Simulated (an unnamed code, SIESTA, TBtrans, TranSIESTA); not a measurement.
# Green-function transport: 2 layers of MgO(001) between Pt(100) leads (relaxed at zero bias, lead layers held), part 3 of 6

Which level of theory is enough for the transmission of 2 layers of MgO(001) between Pt(100) leads (relaxed at zero bias, lead layers held)? The current runs along the third cell vector; the first and last atoms are layers of the leads.

SIESTA 5.4.2, the unnamed code, TranSIESTA 5.4.2 and TBtrans 5.4.2; PBE, numerical atomic orbitals (DZP), PseudoDojo norm-conserving files converted to PSML; other levels are named step by step (the session's first sound run).

So far. Step 3 (The same cell by plane waves): The transmission at the Fermi level is 0.0699. Step 4 (One principal layer of the lead): SIESTA lists orbital radii in bohr. The longest on the lead's atoms, 6.39 bohr, is 3.38 Å, so two such orbitals overlap up to 6.77 Å; the nearest atoms of layers two apart are 10.12 Å apart. The projectors of the pseudopotentials let the Hamiltonian reach a little farther than the overlap.

**5. Self-consistent junction, 0 V, case PBE, DZP**

This step: PBE, numerical atomic orbitals (DZP), PseudoDojo norm-conserving files converted to PSML; open system by non-equilibrium Green functions (TranSIESTA 5.4.2).

System of this step: 2 layers of MgO(001) between Pt(100) leads as built, then relaxed. The cell holds 16 atoms: 12 Pt, 2 O and 2 Mg. Its edges and angles: a = 2.807 Å, b = 2.807 Å, c = 28.115 Å, α = 90.0°, β = 90.0°, γ = 90.0°. Regions: left electrode layer, 4 atoms (4 Pt); scattering region, 8 atoms (4 Pt, 2 O and 2 Mg); right electrode layer, 4 atoms (4 Pt). The structure's axis is c.

The scattering region is made self-consistent with the leads attached; the density comes from a contour in the complex plane, and the charge is free to flow in or out.

File DEV.fdf:

```
SystemLabel DEV
NumberOfAtoms 16
NumberOfSpecies 3
%block ChemicalSpeciesLabel
  1 78 Pt
  2 8 O
  3 12 Mg
%endblock ChemicalSpeciesLabel
LatticeConstant 1.0 Ang
%block LatticeVectors
  2.807214 0.000000 0.000000
  0.000000 2.807214 0.000000
  0.000000 0.000000 28.115000
%endblock LatticeVectors
AtomicCoordinatesFormat Ang
%block AtomicCoordinatesAndAtomicSpecies
  0.000000 0.000000 0.992500 1
  1.403607 1.403607 2.977500 1
  0.000000 0.000000 4.962500 1
  1.403607 1.403607 6.947500 1
  -0.000000 -0.000000 8.825481 1
  1.403607 1.403607 10.747062 1
  1.403607 1.403607 13.065915 2
  -0.000000 0.000000 12.924133 3
  0.000000 0.000000 15.049095 2
  1.403607 1.403607 15.190853 3
  0.000000 -0.000000 17.367930 1
  1.403607 1.403607 19.289518 1
  0.000000 0.000000 21.167500 1
  1.403607 1.403607 23.152500 1
  0.000000 0.000000 25.137500 1
  1.403607 1.403607 27.122500 1
%endblock AtomicCoordinatesAndAtomicSpecies
XC.Functional GGA
XC.Authors PBE
PAO.BasisSize DZP
PAO.EnergyShift 0.01 Ry
PAO.SplitNorm 0.15
Mesh.Cutoff 300 Ry
ElectronicTemperature 300 K
Spin non-polarized
MaxSCFIterations 200
SCF.MustConverge true
SCF.DM.Tolerance 0.002
SCF.H.Tolerance 0.03 eV
TS.SCF.DM.Tolerance 0.0001
TS.SCF.H.Tolerance 2.205e-04 Ry
SCF.Mixer.Method Pulay
SCF.Mixer.Weight 0.05
SCF.Mixer.History 10
WriteMullikenPop 1
%block kgrid.MonkhorstPack
  10 0 0 0.0
  0 10 0 0.0
  0 0 2 0.0
%endblock kgrid.MonkhorstPack
%block TS.Elecs
  Left
  Right
%endblock TS.Elecs
%block TS.Elec.Left
  HS ELEC.TSHS
  DM-init bulk
  chemical-potential Left
  semi-inf-direction -A3
  electrode-position 1
  bulk true
  Eta 0.0001 eV
  Out-of-core true
  tbt.Out-of-core false
%endblock TS.Elec.Left
%block TS.Elec.Right
  HS ELEC.TSHS
  DM-init bulk
  chemical-potential Right
  semi-inf-direction +A3
  electrode-position end -1
  bulk true
  Eta 0.0001 eV
  Out-of-core true
  tbt.Out-of-core false
%endblock TS.Elec.Right
%block TS.ChemPots
  Left
  Right
%endblock TS.ChemPots
%block TS.ChemPot.Left
  mu V/2
  contour.eq
    begin
      C-Left
      T-Left
    end
%endblock TS.ChemPot.Left
%block TS.Contour.C-Left
  part circle
  from -120.0 eV + V/2 to -10 kT + V/2
  points 40
  method g-legendre
%endblock TS.Contour.C-Left
%block TS.Contour.T-Left
  part tail
  from prev to inf
  points 10
  method g-fermi
%endblock TS.Contour.T-Left
%block TS.ChemPot.Right
  mu -V/2
  contour.eq
    begin
      C-Right
      T-Right
    end
%endblock TS.ChemPot.Right
%block TS.Contour.C-Right
  part circle
  from -120.0 eV - V/2 to -10 kT - V/2
  points 40
  method g-legendre
%endblock TS.Contour.C-Right
%block TS.Contour.T-Right
  part tail
  from prev to inf
  points 10
  method g-fermi
%endblock TS.Contour.T-Right
TS.Elecs.Neglect.Principal true
TS.Contours.Eq.Pole 2.5 eV
%block TS.Contours.nEq
  neq
%endblock TS.Contours.nEq
%block TS.Contour.nEq.neq
  part line
  from -|V|/2 - 5 kT to |V|/2 + 5 kT
  delta 0.02 eV
  method mid-rule
%endblock TS.Contour.nEq.neq
Diag.ParallelOverK true
SaveElectrostaticPotential true
DM.UseSaveDM true
SolutionMethod transiesta
TS.Voltage 0 eV
TS.SCF.dQ.Converge false
TS.Contours.nEq.Eta 0.005 eV
```

Launch:

```bash
OMP_NUM_THREADS=1 mpirun -n 4 siesta DEV.fdf > dzp.scf0.out
```

The log of the run:

```text
[set-up: chosen lines alone; mixer, timer, moment and ruler lines and repeats of a warning are left out throughout]
                           *  WELCOME TO SIESTA  *
reinit: Reading from file DEV.fdf
reinit: System Label: DEV
Semicore shell(s) with  8 electrons included in the valence for Pt
Semicore shell(s) with  8 electrons included in the valence for Mg
# WARNING: This information might be incomplete!
siesta: System type = bulk
initatomlists: Number of atoms, orbitals, and projectors:     16   272   426
redata: Spin configuration                          = none
redata: Mesh Cutoff                                 =   300.0000 Ry
redata: Max. number of SCF Iter                     =      200
Total number of electrons:   248.000000
siesta: k-grid: Number of k-points = 116
Electrode: Left has very few k-points in the semi-infinite direction, at least 20 is recommended.
ts: Voltage                                         =    0.0000 Volts
ts: Electronic temperature                          =  300.000000 K
ts: Solution method                                 =    BTD
ts:           >> Electrodes <<
ts: >> Left
ts:   Semi-infinite direction for electrode         = negative wrt. E3
ts:   Chemical shift                                =    0.000000 eV
ts:   Electronic temperature                        =  300.000000 K
ts:   Bulk H, S in electrode region                 =    T
ts: >> Right
ts:   Semi-infinite direction for electrode         = positive wrt. E3
ts:   Chemical shift                                =    0.000000 eV
ts:   Electronic temperature                        =  300.000000 K
ts:   Bulk H, S in electrode region                 =    T
ts:            >> Residual contour <<
ts:    Number of poles                              =   16
ts:          >> Equilibrium contour <<
 Left principal cell is perfect!
 Right principal cell is perfect!
Attempting to read DM, EDM from TSDE file... Failed...
Attempting to read DM from file... Failed...
transiesta: Initialization run using siesta
InitMesh: MESH = 30 x 30 x 300 = 270000
InitMesh: Mesh cutoff (required, used) =   300.000   314.679 Ry
[...]
iscf     Eharris(eV)        E_KS(eV)     FreeEng(eV)     dDmax    Ef(eV) dHmax(eV)
   scf:    1   -46278.602957   -46607.349486   -46607.405598  1.202196  0.373660164.096186
   scf:    2   -38069.907751   -44135.554591   -44135.576806  1.695949  2.951825744.356770
   scf:    3   -46794.965139   -46711.061532   -46711.113931  1.131067 -0.161559 28.574022
   scf:    4   -46525.587599   -46676.760758   -46676.813383  0.326048 -0.005125115.939532
   scf:    5   -46551.082579   -46703.270708   -46703.329090  0.402611 -0.201146102.613535
   scf:    6   -46377.415228   -46658.651229   -46658.697524  0.323817 -1.012204135.673898
   scf:    7   -46554.069754   -46638.394570   -46638.441357  0.156229 -1.269899150.217542
   scf:    8   -46503.541364   -46718.522601   -46718.577387  0.285205 -1.168384 99.814561
   scf:    9   -45745.592223   -46336.889705   -46336.910691  0.417829 -1.030124289.059743
   scf:   10   -46465.828786   -46402.819799   -46402.846760  0.055573 -1.236788268.397929
   scf:   11   -46685.632342   -46757.826970   -46757.876753  0.290183 -2.536226 24.535342
   scf:   12   -46538.125793   -46677.465612   -46677.516876  0.108204 -2.732992131.281360
   scf:   13   -46601.268650   -46739.419426   -46739.469555  0.224630 -2.662337 74.070096
   scf:   14   -46721.248182   -46731.077647   -46731.131123  0.051333 -2.647131 80.176979
   scf:   15   -46771.613416   -46755.319756   -46755.369721  0.038405 -2.693607 41.165111
   scf:   16   -46763.976385   -46763.638765   -46763.686823  0.035142 -2.720904  2.009602
   scf:   17   -46755.097687   -46760.735598   -46760.785314  0.024695 -2.666727 24.634302
   scf:   18   -46764.569374   -46763.397452   -46763.446441  0.019231 -2.733975  7.095937
   scf:   19   -46761.880920   -46763.260872   -46763.309143  0.014543 -2.757252  9.111022
   scf:   20   -46763.409118   -46763.629802   -46763.678543  0.011656 -2.734566  2.542546
   scf:   21   -46763.584565   -46763.641468   -46763.690162  0.005370 -2.743095  1.644170
   scf:   22   -46763.654611   -46763.654429   -46763.703083  0.003193 -2.736520  0.184044
   scf:   23   -46763.654678   -46763.654773   -46763.703493  0.000808 -2.735570  0.107583
   scf:   24   -46763.654691   -46763.654762   -46763.703480  0.000663 -2.738926  0.074054
[... further lines left out ...]
ts-q:   103.586    71.307     0.538    71.307     0.537 -0.313E-01
ts-scf:   11   -56571.406427   -56574.021025   -56574.021025  0.024337 -2.740825  1.230124
ts-q:   103.610    71.307     0.554    71.307     0.553  0.253E-01
ts-scf:   12   -56576.316811   -56575.172873   -56575.172873  0.009561 -2.740825  0.196163
ts-q:   103.601    71.307     0.550    71.307     0.552  0.961E-02
ts-scf:   13   -56574.824643   -56575.002487   -56575.002487  0.003311 -2.740825  0.562818
ts-q:   103.607    71.307     0.554    71.307     0.554  0.233E-01
ts-scf:   14   -56575.534409   -56575.269388   -56575.269388  0.003042 -2.740825  0.039197
ts-q:   103.606    71.307     0.554    71.307     0.554  0.212E-01
ts-scf:   15   -56575.191004   -56575.230332   -56575.230332  0.000276 -2.740825  0.029531
ts-q:   103.607    71.307     0.554    71.307     0.554  0.217E-01
ts-scf:   16   -56575.283592   -56575.256936   -56575.256936  0.000556 -2.740825  0.017944
ts-q:   103.606    71.307     0.554    71.307     0.554  0.212E-01
ts-scf:   17   -56575.310282   -56575.283645   -56575.283645  0.000777 -2.740825  0.023741
ts-q:   103.606    71.307     0.554    71.307     0.554  0.213E-01
ts-scf:   18   -56575.323926   -56575.303778   -56575.303778  0.001028 -2.740825  0.022461
ts-q:   103.607    71.307     0.554    71.307     0.554  0.217E-01
ts-scf:   19   -56575.154241   -56575.228988   -56575.228988  0.000701 -2.740825  0.014612
ts-q:   103.608    71.307     0.553    71.307     0.553  0.217E-01
ts-scf:   20   -56575.222883   -56575.225937   -56575.225937  0.000250 -2.740825  0.010241
ts-q:   103.608    71.307     0.553    71.307     0.553  0.218E-01
ts-scf:   21   -56575.253125   -56575.239525   -56575.239525  0.000200 -2.740825  0.002155
ts-q:   103.608    71.307     0.553    71.307     0.553  0.218E-01
ts-scf:   22   -56575.235586   -56575.237554   -56575.237554  0.000028 -2.740825  0.001260
SCF Convergence by DM+H criterion
max |DM_out - DM_in|         :     0.0000282335
max |H_out - H_in|      (eV) :     0.0012603862
     Q(TS) - Q(dev)          :     0.0218163254
SCF cycle converged after 22 iterations
[...]
siesta: E_KS(eV) =           -46759.2890
[...]
Max    6.320843    constrained
[...]
Max    6.320843    constrained
[...]
transiesta: Charge distribution, target =    248.00000
Total charge                  [Q]  :    248.02182
Device                        [D]  :    103.60769
Left                          [E1] :    71.30736
Left                 / device [C1] :     0.55337
Right                         [E2] :    71.30736
Right                / device [C2] :     0.55339
Other                         [O]  :      0.69264
Excess charge                [dQ]  :  2.18163E-02
[...]
siesta: Final energy (eV):
siesta:  Band Struct. =   -8158.254139
siesta:       Kinetic =   14614.976213
siesta:       Hartree =    9026.638639
siesta:         Edftu =       0.000000
siesta:       Eso     =       0.000000
siesta:    Ext. field =       0.000000
siesta:         Exch. =   -7911.393179
siesta:         Corr. =    -509.799222
siesta:     Bulk bias =       0.000000
siesta:   Exch.-corr. =   -8421.192400
siesta:  Ion-electron =  -34442.596210
siesta:       Ion-ion =  -27537.115205
siesta:       Ekinion =       0.000000
siesta: D3 dispersion =       0.000000
siesta:         Total =  -46759.288963
ts:         E-dN  =       0.000000
ts:     Band Stru =   -3409.260149
ts:       Kinetic =    6522.567733
ts:      Ion-elec =  -36166.136321
ts:         Total =  -56575.237554
siesta:         Fermi =      -2.740825
siesta: Atomic forces (eV/Ang):
siesta:      1    0.000000    0.000000    0.003851
siesta:      2   -0.000000    0.000000    0.029910
siesta:      3    0.000000   -0.000000    0.203981
siesta:      4   -0.000000    0.000000    5.515606
siesta:      5    0.000000   -0.000000   -6.320843
siesta:      6    0.000000   -0.000002   -0.106006
siesta:      7   -0.000001    0.000005   -0.007820
siesta:      8    0.000000   -0.000002   -0.000818
siesta:      9   -0.000001    0.000005    0.007435
siesta:     10    0.000000   -0.000002    0.001408
siesta:     11    0.000000   -0.000002    0.106199
siesta:     12    0.000000   -0.000000    6.320765
siesta:     13   -0.000000    0.000000   -5.515646
siesta:     14    0.000000   -0.000000   -0.204034
siesta:     15   -0.000000    0.000000   -0.029982
siesta:     16    0.000000   -0.000000   -0.003923
siesta: ----------------------------------------
siesta:    Tot   -0.000000    0.000000    0.000083
[...]
WARNING: BASIS_ENTHALPY and BASIS_HARRIS_ENTHALPY files are deprecated. They will be removed in future releases.
[...]
Mulliken Atomic Populations:
Atom #   charge [q] valence [e]  Species
     1     0.000000   18.000000  Pt
     2     0.000001   17.999999  Pt
     3    -0.007380   18.007380  Pt
     4     0.077012   17.922988  Pt
     5    -0.090627   18.090627  Pt
     6     0.025378   17.974622  Pt
     7    -0.933612    6.933612  O
     8     0.918324    9.081676  Mg
     9    -0.933612    6.933612  O
    10     0.918333    9.081667  Mg
    11     0.025367   17.974633  Pt
    12    -0.090625   18.090625  Pt
    13     0.077004   17.922996  Pt
    14    -0.007380   18.007380  Pt
    15     0.000001   17.999999  Pt
    16    -0.000000   18.000000  Pt
--------------------
 Total    -0.021816
[...]
Job completed
Job completed
```

Numbers from this step:

```yaml
orbitals: 272
excess_charge_of_the_open_region: 0.0218 e
```

The open region is not held to a fixed charge; it ends 0.022 electron over neutrality, which is small.

[end of part 3 of 6]

[Logs are printed without paths, hosts, clocks, repeated set-up lines and the standing remarks that a program may print on its own settings, such as how far it seeks lower states.]

[Hosts, paths, dates, database ids (printed as entryN), source tags and the programs' standing remarks are cut or masked in the printed files.]

[The hand estimate by Mott's formula is printed only where it lies within 25 % of the full integral.]
